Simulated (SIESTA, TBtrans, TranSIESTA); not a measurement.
# Green-function transport: 1 layer of Cu in Pt(100), on the host's in-plane sites, first of a series, part 2 of 2

How does the conductance change along a series of junctions, the first being 1 layer of Cu in Pt(100), on the host's in-plane sites? The current runs along the third cell vector; the first and last atoms are layers of the leads.

SIESTA 5.4.2, TranSIESTA 5.4.2 and TBtrans 5.4.2; LDA, numerical atomic orbitals (SZP), PseudoDojo norm-conserving files converted to PSML; Green functions with half-infinite leads (the session's first sound run).

So far, conductance (G₀): step 4 (T(E) at 0 V, 14 atoms, case layers 1) 1.10; step 6 (2 layers of Cu in Pt(100), on the host's in-plane sites, case …) 0.700; step 8 (16 atoms, case layers 3) 0.697.

### 9. Self-consistent junction, 0 V, 16 atoms, case layers 4

This step: LDA, numerical atomic orbitals (SZP), PseudoDojo norm-conserving files converted to PSML; open system by non-equilibrium Green functions (TranSIESTA 5.4.2).

System of this step: 4 layers of Cu in Pt(100), on the host's in-plane sites. The cell holds 16 atoms: 12 Pt and 4 Cu. Cell: a = 2.807 Å, b = 2.807 Å, c = 29.940 Å, α = 90.0°, β = 90.0°, γ = 90.0°. Regions: left electrode layer, 4 atoms (4 Pt); scattering region, 8 atoms (4 Pt and 4 Cu); right electrode layer, 4 atoms (4 Pt). The structure's axis is c.

Changed here: layers 4.

Contents of DEV.fdf:

```
SystemLabel DEV
NumberOfAtoms 16
NumberOfSpecies 2
%block ChemicalSpeciesLabel
  1 78 Pt
  2 29 Cu
%endblock ChemicalSpeciesLabel
LatticeConstant 1.0 Ang
%block LatticeVectors
  2.807214 0.000000 0.000000
  0.000000 2.807214 0.000000
  0.000000 0.000000 29.940024
%endblock LatticeVectors
AtomicCoordinatesFormat Ang
%block AtomicCoordinatesAndAtomicSpecies
  0.000000 0.000000 0.992500 1
  1.403607 1.403607 2.977500 1
  0.000000 0.000000 4.962500 1
  1.403607 1.403607 6.947500 1
  0.000000 0.000000 8.932500 1
  1.403607 1.403607 10.917500 1
  0.000000 0.000000 12.675003 2
  1.403607 1.403607 14.205009 2
  0.000000 0.000000 15.735015 2
  1.403607 1.403607 17.265021 2
  0.000000 0.000000 19.022524 1
  1.403607 1.403607 21.007524 1
  0.000000 0.000000 22.992524 1
  1.403607 1.403607 24.977524 1
  0.000000 0.000000 26.962524 1
  1.403607 1.403607 28.947524 1
%endblock AtomicCoordinatesAndAtomicSpecies
XC.Functional LDA
XC.Authors PW92
PAO.BasisSize SZP
PAO.EnergyShift 0.01 Ry
PAO.SplitNorm 0.15
Mesh.Cutoff 300 Ry
ElectronicTemperature 300 K
Spin non-polarized
MaxSCFIterations 200
SCF.MustConverge true
SCF.DM.Tolerance 0.002
SCF.H.Tolerance 0.03 eV
TS.SCF.DM.Tolerance 0.0001
TS.SCF.H.Tolerance 2.205e-04 Ry
SCF.Mixer.Method Pulay
SCF.Mixer.Weight 0.05
SCF.Mixer.History 10
WriteMullikenPop 1
%block kgrid.MonkhorstPack
  10 0 0 0.0
  0 10 0 0.0
  0 0 2 0.0
%endblock kgrid.MonkhorstPack
%block TS.Elecs
  Left
  Right
%endblock TS.Elecs
%block TS.Elec.Left
  HS ELEC.TSHS
  DM-init bulk
  chemical-potential Left
  semi-inf-direction -A3
  electrode-position 1
  bulk true
  Eta 0.0001 eV
  Out-of-core true
  tbt.Out-of-core false
%endblock TS.Elec.Left
%block TS.Elec.Right
  HS ELEC.TSHS
  DM-init bulk
  chemical-potential Right
  semi-inf-direction +A3
  electrode-position end -1
  bulk true
  Eta 0.0001 eV
  Out-of-core true
  tbt.Out-of-core false
%endblock TS.Elec.Right
%block TS.ChemPots
  Left
  Right
%endblock TS.ChemPots
%block TS.ChemPot.Left
  mu V/2
  contour.eq
    begin
      C-Left
      T-Left
    end
%endblock TS.ChemPot.Left
%block TS.Contour.C-Left
  part circle
  from -130.0 eV + V/2 to -10 kT + V/2
  points 40
  method g-legendre
%endblock TS.Contour.C-Left
%block TS.Contour.T-Left
  part tail
  from prev to inf
  points 10
  method g-fermi
%endblock TS.Contour.T-Left
%block TS.ChemPot.Right
  mu -V/2
  contour.eq
    begin
      C-Right
      T-Right
    end
%endblock TS.ChemPot.Right
%block TS.Contour.C-Right
  part circle
  from -130.0 eV - V/2 to -10 kT - V/2
  points 40
  method g-legendre
%endblock TS.Contour.C-Right
%block TS.Contour.T-Right
  part tail
  from prev to inf
  points 10
  method g-fermi
%endblock TS.Contour.T-Right
TS.Elecs.Neglect.Principal true
TS.Contours.Eq.Pole 2.5 eV
%block TS.Contours.nEq
  neq
%endblock TS.Contours.nEq
%block TS.Contour.nEq.neq
  part line
  from -|V|/2 - 5 kT to |V|/2 + 5 kT
  delta 0.02 eV
  method mid-rule
%endblock TS.Contour.nEq.neq
Diag.ParallelOverK true
SaveElectrostaticPotential true
DM.UseSaveDM true
SolutionMethod transiesta
TS.Voltage 0 eV
TS.SCF.dQ.Converge false
TS.Contours.nEq.Eta 0.005 eV
```

The run is started by

```
$ OMP_NUM_THREADS=1 mpirun -n 4 siesta DEV.fdf > s3.scf0.out
```

Run time: 2.3 min. Hardware: 4 MPI ranks of Arm Neoverse V1, shared host; peak memory 0.8 GiB.

The open region is not held to a fixed charge; it ends 1.3e-4 electron under neutrality, which is small.

### 10. T(E) at 0 V, 16 atoms, case layers 4

This step: LDA, numerical atomic orbitals (SZP), PseudoDojo norm-conserving files converted to PSML; open system by non-equilibrium Green functions (TBtrans 5.4.2).

Contents of TBT.fdf:

```
TS.Voltage 0 eV
%block TBT.k
  18 0 0 0.0
  0 18 0 0.0
  0 0 1 0.0
%endblock TBT.k
%block TBT.Contour.line
  from -1.02 eV to 1.02 eV
  delta 0.04 eV
  method mid-rule
%endblock TBT.Contour.line
TBT.T.Bulk true
TBT.DOS.Gf true
TBT.T.Eig 0
TBT.Elecs.Eta 0.0001 eV
%include DEV.fdf
```

The run is started by

```
$ OMP_NUM_THREADS=1 mpirun -n 4 tbtrans TBT.fdf > s3.tbt0.out
```

It took 41 s on 4 MPI ranks; peak memory 0.19 GiB.

One spin. The transmission by energy, zero at the Fermi level:

```
energy (eV)  transmission
     -1.000         0.539
     -0.920         0.632
     -0.800         0.676
     -0.760         0.721
     -0.720         0.705
     -0.600         0.646
     -0.520         0.659
     -0.440         0.736
     -0.360         0.756
     -0.320         0.739
     -0.240         0.747
     -0.160         0.763
     -0.040         0.684
      0.000         0.710
      0.040         0.710
      0.080         0.720
      0.160         0.681
      0.240         0.682
      0.320         0.683
      0.360         0.704
      0.440         0.698
      0.520         0.695
      0.600         0.692
      0.720         0.683
      0.800         0.696
      0.920         0.679
      1.000         0.763
```

The conductance is 0.703 G0, 0.64 times that of the case layers 1. Per area that is a resistance of 0.00145 Ω µm², or 0.967 fΩ m² once the contact resistance of the lead's 2.118 channels (thermal mean) is taken off.

### 11. Self-consistent junction, 0 V, 18 atoms, case layers 5

This step: LDA, numerical atomic orbitals (SZP), PseudoDojo norm-conserving files converted to PSML; open system by non-equilibrium Green functions (TranSIESTA 5.4.2).

System of this step: 5 layers of Cu in Pt(100), on the host's in-plane sites. The cell holds 18 atoms: 13 Pt and 5 Cu. Cell: a = 2.807 Å, b = 2.807 Å, c = 33.455 Å, α = 90.0°, β = 90.0°, γ = 90.0°. Regions: left electrode layer, 4 atoms (4 Pt); scattering region, 10 atoms (5 Pt and 5 Cu); right electrode layer, 4 atoms (4 Pt). The structure's axis is c.

Changed here: layers 5.

DEV.fdf, as its differences from that of step 9:

```diff
@@ -1,3 +1,3 @@
 SystemLabel DEV
-NumberOfAtoms 16
+NumberOfAtoms 18
 NumberOfSpecies 2
@@ -11,3 +11,3 @@
   0.000000 2.807214 0.000000
-  0.000000 0.000000 29.940024
+  0.000000 0.000000 33.455030
 %endblock LatticeVectors
@@ -25,8 +25,10 @@
   1.403607 1.403607 17.265021 2
-  0.000000 0.000000 19.022524 1
-  1.403607 1.403607 21.007524 1
-  0.000000 0.000000 22.992524 1
-  1.403607 1.403607 24.977524 1
-  0.000000 0.000000 26.962524 1
-  1.403607 1.403607 28.947524 1
+  0.000000 0.000000 18.795027 2
+  1.403607 1.403607 20.552530 1
+  0.000000 0.000000 22.537530 1
+  1.403607 1.403607 24.522530 1
+  0.000000 0.000000 26.507530 1
+  1.403607 1.403607 28.492530 1
+  0.000000 0.000000 30.477530 1
+  1.403607 1.403607 32.462530 1
 %endblock AtomicCoordinatesAndAtomicSpecies
```

The run is started by

```
$ OMP_NUM_THREADS=1 mpirun -n 4 siesta DEV.fdf > s4.scf0.out
```

Wall time 3.1 min (4 MPI ranks); peak memory 0.83 GiB.

The open region is not held to a fixed charge; it ends 7.4e-5 electron over neutrality, which is small.

### 12. Transmission at zero bias, 18 atoms, case layers 5

This step: LDA, numerical atomic orbitals (SZP), PseudoDojo norm-conserving files converted to PSML; open system by non-equilibrium Green functions (TBtrans 5.4.2).

TBT.fdf is that of step 10.

The run is started by

```
$ OMP_NUM_THREADS=1 mpirun -n 4 tbtrans TBT.fdf > s4.tbt0.out
```

Wall time 43 s (4 MPI ranks); peak memory 0.2 GiB.

One spin. Table of transmission by energy, zero at the Fermi level:

energy (eV), transmission and a bar from the least value:
```
   -1.000      0.557 
   -0.920      0.637 ###########
   -0.880      0.650 ############
   -0.800      0.621 #########
   -0.720      0.661 ##############
   -0.640      0.692 ##################
   -0.600      0.673 ###############
   -0.520      0.709 ####################
   -0.440      0.774 #############################
   -0.360      0.784 ##############################
   -0.320      0.753 ##########################
   -0.240      0.767 ############################
   -0.160      0.745 #########################
   -0.120      0.687 #################
   -0.040      0.713 #####################
    0.000      0.695 ##################
    0.040      0.687 #################
    0.120      0.684 #################
    0.160      0.652 #############
    0.240      0.651 ############
    0.320      0.694 ##################
    0.360      0.670 ###############
    0.440      0.664 ##############
    0.520      0.662 ##############
    0.600      0.663 ##############
    0.640      0.664 ##############
    0.720      0.656 #############
    0.800      0.661 ##############
    0.880      0.656 #############
    0.920      0.658 #############
    1.000      0.750 #########################
```

The conductance is 0.697 G0, 0.63 times that of the case layers 1. Per area that is a resistance of 0.00146 Ω µm², or 0.980 fΩ m² once the contact resistance of the lead's 2.118 channels (thermal mean) is taken off.

### 13. Self-consistent junction, 0 V, 18 atoms, case layers 6

This step: LDA, numerical atomic orbitals (SZP), PseudoDojo norm-conserving files converted to PSML; open system by non-equilibrium Green functions (TranSIESTA 5.4.2).

System of this step: 6 layers of Cu in Pt(100), on the host's in-plane sites. The cell holds 18 atoms: 12 Pt and 6 Cu. Its edges and angles: a = 2.807 Å, b = 2.807 Å, c = 33.000 Å, α = 90.0°, β = 90.0°, γ = 90.0°. Regions: left electrode layer, 4 atoms (4 Pt); scattering region, 10 atoms (4 Pt and 6 Cu); right electrode layer, 4 atoms (4 Pt). The structure's axis is c.

Changed here: layers 6.

DEV.fdf, as its differences from that of step 11:

```diff
@@ -11,3 +11,3 @@
   0.000000 2.807214 0.000000
-  0.000000 0.000000 33.455030
+  0.000000 0.000000 33.000036
 %endblock LatticeVectors
@@ -26,9 +26,9 @@
   0.000000 0.000000 18.795027 2
-  1.403607 1.403607 20.552530 1
-  0.000000 0.000000 22.537530 1
-  1.403607 1.403607 24.522530 1
-  0.000000 0.000000 26.507530 1
-  1.403607 1.403607 28.492530 1
-  0.000000 0.000000 30.477530 1
-  1.403607 1.403607 32.462530 1
+  1.403607 1.403607 20.325033 2
+  0.000000 0.000000 22.082536 1
+  1.403607 1.403607 24.067536 1
+  0.000000 0.000000 26.052536 1
+  1.403607 1.403607 28.037536 1
+  0.000000 0.000000 30.022536 1
+  1.403607 1.403607 32.007536 1
 %endblock AtomicCoordinatesAndAtomicSpecies
```

The run is started by

```
$ OMP_NUM_THREADS=1 mpirun -n 4 siesta DEV.fdf > s5.scf0.out
```

The job ended after 2.3 min (4 MPI ranks; peak memory 0.84 GiB).

The open region is not held to a fixed charge; it ends 1.1e-4 electron over neutrality, which is small.

### 14. Transmission at zero bias, 18 atoms, case layers 6

This step: LDA, numerical atomic orbitals (SZP), PseudoDojo norm-conserving files converted to PSML; open system by non-equilibrium Green functions (TBtrans 5.4.2).

TBT.fdf is that of step 12.

The run is started by

```
$ OMP_NUM_THREADS=1 mpirun -n 4 tbtrans TBT.fdf > s5.tbt0.out
```

Wall time 43 s (4 MPI ranks); peak memory 0.21 GiB.

One spin. Table of transmission by energy, zero at the Fermi level:

```
energy (eV)  transmission
     -1.000         0.510
     -0.960         0.516
     -0.880         0.617
     -0.840         0.652
     -0.800         0.645
     -0.720         0.689
     -0.680         0.679
     -0.640         0.653
     -0.560         0.654
     -0.520         0.652
     -0.440         0.721
     -0.400         0.732
     -0.360         0.752
     -0.280         0.721
     -0.240         0.763
     -0.200         0.746
     -0.160         0.770
     -0.120         0.739
     -0.080         0.716
     -0.040         0.680
      0.000         0.701
      0.040         0.715
      0.080         0.724
      0.120         0.710
      0.200         0.673
      0.240         0.670
      0.280         0.669
      0.360         0.673
      0.400         0.670
      0.440         0.668
      0.520         0.665
      0.560         0.664
      0.640         0.653
      0.680         0.659
      0.720         0.646
      0.800         0.663
      0.840         0.659
      0.880         0.656
      0.960         0.688
      1.000         0.730
```

The conductance is 0.703 G0, 0.64 times that of the case layers 1. Per area that is a resistance of 0.00145 Ω µm², or 0.966 fΩ m² once the contact resistance of the lead's 2.118 channels (thermal mean) is taken off.

### 15. The series together

The runs compared:

```
    case  conductance (G₀)
layers 1             1.103
layers 2            0.7002
layers 3            0.6971
layers 4            0.7025
layers 5            0.6966
layers 6            0.7031
```

The runs together. The transmission by energy, zero at the Fermi level:

```
energy (eV)  layers 1  layers 2  layers 3  layers 4  layers 5  layers 6
     -1.000      1.25     0.872     0.697     0.539     0.557     0.510
     -0.920      1.34     0.897     0.724     0.632     0.637     0.544
     -0.840      1.26     0.873     0.722     0.680     0.675     0.652
     -0.760      1.26     0.819     0.694     0.721     0.623     0.663
     -0.680      1.25     0.804     0.699     0.660     0.654     0.679
     -0.600      1.27     0.779     0.723     0.646     0.673     0.673
     -0.520      1.31     0.746     0.753     0.659     0.709     0.652
     -0.440      1.38     0.826     0.845     0.736     0.774     0.721
     -0.360      1.33     0.835     0.869     0.756     0.784     0.752
     -0.280      1.35     0.791     0.805     0.723     0.744     0.721
     -0.240      1.38     0.790     0.813     0.747     0.767     0.763
     -0.200      1.33     0.773     0.776     0.743     0.738     0.746
     -0.120      1.26     0.707     0.731     0.706     0.687     0.739
     -0.040      1.19     0.698     0.680     0.684     0.713     0.680
      0.000      1.09     0.699     0.702     0.710     0.695     0.701
      0.040      1.05     0.704     0.699     0.710     0.687     0.715
      0.120     0.898     0.689     0.671     0.693     0.684     0.710
      0.200     0.821     0.679     0.663     0.682     0.650     0.673
      0.280     0.775     0.676     0.661     0.683     0.654     0.669
      0.360     0.760     0.698     0.683     0.704     0.670     0.673
      0.440     0.730     0.695     0.670     0.698     0.664     0.668
      0.520     0.729     0.696     0.665     0.695     0.662     0.665
      0.600     0.727     0.697     0.663     0.692     0.663     0.663
      0.680     0.726     0.699     0.660     0.687     0.664     0.659
      0.760     0.724     0.700     0.658     0.678     0.653     0.652
      0.840     0.750     0.728     0.692     0.690     0.653     0.659
      0.920     0.767     0.735     0.682     0.679     0.658     0.651
      1.000     0.848     0.813     0.759     0.763     0.750     0.730
```

### 16. Trend over the series

This step: conductance over a series of junctions (SIESTA post-processed).

The members are gathered to read the trend.

The conductance by layers:

```
layers  conductance (G0 = 2e²/h, a cell)
  1.00                              1.10
  2.00                             0.700
  3.00                             0.697
  4.00                             0.703
  5.00                             0.697
  6.00                             0.703
```

### 17. What came out

```
conductance, layers 1 : 1.10 G₀
conductance, layers 6 : 0.703 G₀
```

In words: The conductance goes from 1.10 to 0.703 G0 as the number of layers goes from 1 to 6, not monotonically: its largest value, 1.10 G0, lies at 1 and its least, 0.697 G0, at 5. In the case layers 1 the junction passes 52 % of what the lead's channels allow. The geometry stands as built, unrelaxed. The transverse mesh and the energy step were not refined, so the conductance is not shown to be converged. TranSIESTA warns that the electrodes have fewer than the 20 k-points along the current that it recommends. The film keeps the host's in-plane lattice and layer stacking, a strained phase that need not be stable. Spin-orbit coupling is left out. Of the session's 19 records, 5 are not shown: repeated electrode runs and relaxations, cycles of the same form as earlier ones, some side tests of settings, or summaries that rest on unsound runs.

[Logs are printed without paths, hosts, clocks, repeated set-up lines and the standing remarks that a program may print on its own settings, such as how far it seeks lower states.]

[Hosts, paths, dates, database ids (printed as entryN), source tags and the programs' standing remarks are cut or masked in the printed files.]
